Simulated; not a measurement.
# Random alloy of the diamond Si-Ge line, x = 0.5 (64 atoms): atom by atom

Diamond Si-Ge: 64 atoms, 32 of 64 Si sites given to Ge at random, cell and internal coordinates interpolated linearly between the end members (Vegard's rule); not relaxed, displaced by a Gaussian of 0.02 Å. Lattice constants are starting values near those of PBE.

Geometry: the geometry as built. Computed with an electronic-structure code: Kohn-Sham DFT, HSE06, PAW (set soft_2), plane waves; cutoff 420 eV, Γ point, fixed occupations.

Cell vectors (Å):

```
11.229 0.000 0.000
0.000 11.229 0.000
0.000 0.000 11.229
```

Positions (Å):

```
1 Ge 0.032 11.217 11.218
2 Ge 1.382 1.421 1.358
3 Si 0.035 2.792 2.814
4 Ge 1.399 4.240 4.170
5 Ge 2.801 11.221 2.830
6 Si 4.189 1.400 4.193
7 Ge 2.808 2.819 11.207
8 Ge 4.234 4.229 1.414
9 Si 0.018 11.215 5.612
10 Si 1.385 1.398 7.029
11 Si 11.215 2.799 8.408
12 Ge 1.387 4.197 9.825
13 Si 2.785 0.005 8.455
14 Ge 4.226 1.400 9.808
15 Si 2.792 2.841 5.616
16 Si 4.198 4.215 7.060
17 Si 0.002 5.627 0.006
18 Si 1.397 6.995 1.397
19 Ge 11.225 8.433 2.824
20 Ge 1.422 9.831 4.229
21 Si 2.792 5.640 2.817
22 Ge 4.205 7.028 4.209
23 Si 2.830 8.452 0.044
24 Ge 4.183 9.797 1.394
25 Ge 0.003 5.632 5.621
26 Si 1.363 7.012 7.035
27 Si 0.005 8.437 8.417
28 Ge 1.400 9.829 9.834
29 Ge 2.811 5.617 8.408
30 Si 4.218 7.021 9.848
31 Ge 2.831 8.425 5.607
32 Si 4.198 9.834 7.020
33 Si 5.608 0.001 11.217
34 Si 7.032 1.395 1.428
35 Si 5.623 2.819 2.785
36 Si 7.021 4.226 4.192
37 Ge 8.416 0.001 2.780
38 Si 9.832 1.421 4.194
39 Si 8.429 2.781 11.228
40 Si 9.793 4.233 1.412
41 Ge 5.614 11.214 5.640
42 Si 7.057 1.366 7.043
43 Ge 5.647 2.814 8.398
44 Ge 7.035 4.207 9.813
45 Ge 8.397 0.011 8.438
46 Si 9.813 1.414 9.802
47 Si 8.438 2.808 5.611
48 Ge 9.823 4.228 7.033
49 Ge 5.625 5.617 0.002
50 Ge 7.030 7.023 1.417
51 Ge 5.608 8.373 2.828
52 Ge 7.062 9.834 4.209
53 Ge 8.419 5.612 2.808
54 Ge 9.803 7.008 4.191
55 Ge 8.427 8.416 0.010
56 Si 9.822 9.845 1.408
57 Si 5.658 5.577 5.602
58 Si 7.036 7.069 7.013
59 Ge 5.615 8.417 8.448
60 Ge 7.012 9.839 9.819
61 Si 8.396 5.621 8.432
62 Si 9.851 7.016 9.813
63 Si 8.433 8.427 5.620
64 Ge 9.824 9.849 7.026
```

Predict the forces and charges.

Columns: atom, q, fx, fy, fz (forces in eV/Å, q the Löwdin charge in e).

```
1 0.00 -1.221 0.240 -0.057
2 0.01 0.319 0.034 0.731
3 0.07 -0.956 0.334 -0.354
4 -0.02 0.265 -0.366 0.319
5 0.01 0.056 0.469 -0.410
6 0.06 0.382 0.649 0.398
7 0.03 0.275 -0.009 0.196
8 -0.01 -0.433 -0.036 0.318
9 0.07 -0.264 0.709 0.008
10 0.03 0.195 0.098 -0.149
11 0.07 -0.043 -0.314 0.099
12 -0.01 -0.394 0.198 -0.156
13 0.07 0.193 -0.001 -0.846
14 -0.01 -0.010 -0.231 0.060
15 0.04 0.246 -0.435 0.180
16 0.07 0.391 -0.087 -1.087
17 0.05 -0.362 -0.046 0.082
18 0.04 0.276 0.295 -0.053
19 -0.01 0.029 -0.057 -0.645
20 0.01 -0.378 0.030 0.186
21 0.09 0.093 0.080 -0.500
22 0.00 0.141 -1.013 0.331
23 0.07 -0.589 -1.107 -0.684
24 -0.02 0.714 0.504 0.170
25 0.01 -0.032 0.062 0.007
26 0.09 0.430 0.514 -0.043
27 0.07 -0.122 -0.470 0.081
28 -0.02 0.515 -0.581 -0.222
29 -0.02 -0.075 0.419 0.227
30 0.08 -0.386 0.232 0.173
31 -0.01 -0.396 -0.129 0.881
32 0.08 -0.196 0.079 0.563
33 0.08 0.200 0.150 0.519
34 0.05 -0.542 0.320 -0.709
35 0.05 0.144 -0.391 0.533
36 0.05 -0.080 -0.714 0.325
37 -0.02 0.542 0.373 0.112
38 0.04 0.322 -0.061 0.334
39 0.05 0.163 0.080 0.255
40 0.04 0.725 -0.658 -0.288
41 -0.03 -0.119 0.470 -0.095
42 0.09 -0.239 0.743 -0.796
43 0.00 -0.139 -0.239 -0.320
44 -0.01 0.287 -0.060 0.297
45 0.00 0.458 0.254 0.033
46 0.06 0.278 0.176 0.298
47 0.04 -0.317 -0.209 -0.159
48 -0.02 -0.297 -0.271 0.072
49 0.01 -0.068 0.237 -0.258
50 0.03 -0.122 -0.140 -0.164
51 0.03 0.243 0.748 -0.243
52 0.01 -0.372 -0.468 0.293
53 0.00 -0.144 -0.406 -0.057
54 0.01 0.034 0.405 0.606
55 -0.01 0.575 0.190 -0.182
56 0.10 0.220 -0.212 -0.184
57 0.04 -0.338 0.347 0.535
58 0.05 -0.018 -0.754 -0.166
59 -0.03 -0.420 -0.067 -0.531
60 0.01 -0.178 0.000 0.562
61 0.07 0.389 0.656 -0.187
62 0.04 -0.054 -0.123 -0.085
63 0.08 -0.030 -0.103 0.104
64 -0.03 0.234 -0.340 -0.258
```

Only the Γ point is sampled, in a cell whose shortest periodic width is 11 Å. The Löwdin charges lack the electrons that the projection spills, 0.029 e an atom on average.

The r.m.s. force component is 0.389 eV/Å; the longest force, 1.43 eV/Å, acts on Si23.

The run (SCF and DOS, HSE06, SiGe, 64 atoms, k-mesh 1×1×1, cutoff 420 eV) took 6.5 min on 4 threads of Arm Neoverse V1, shared host.

[Logs are printed without paths, hosts, clocks, repeated set-up lines and the standing remarks that a program may print on its own settings, such as how far it seeks lower states.]

[Hosts, paths, dates, database ids (printed as entryN), source tags and the programs' standing remarks are cut or masked in the printed files.]
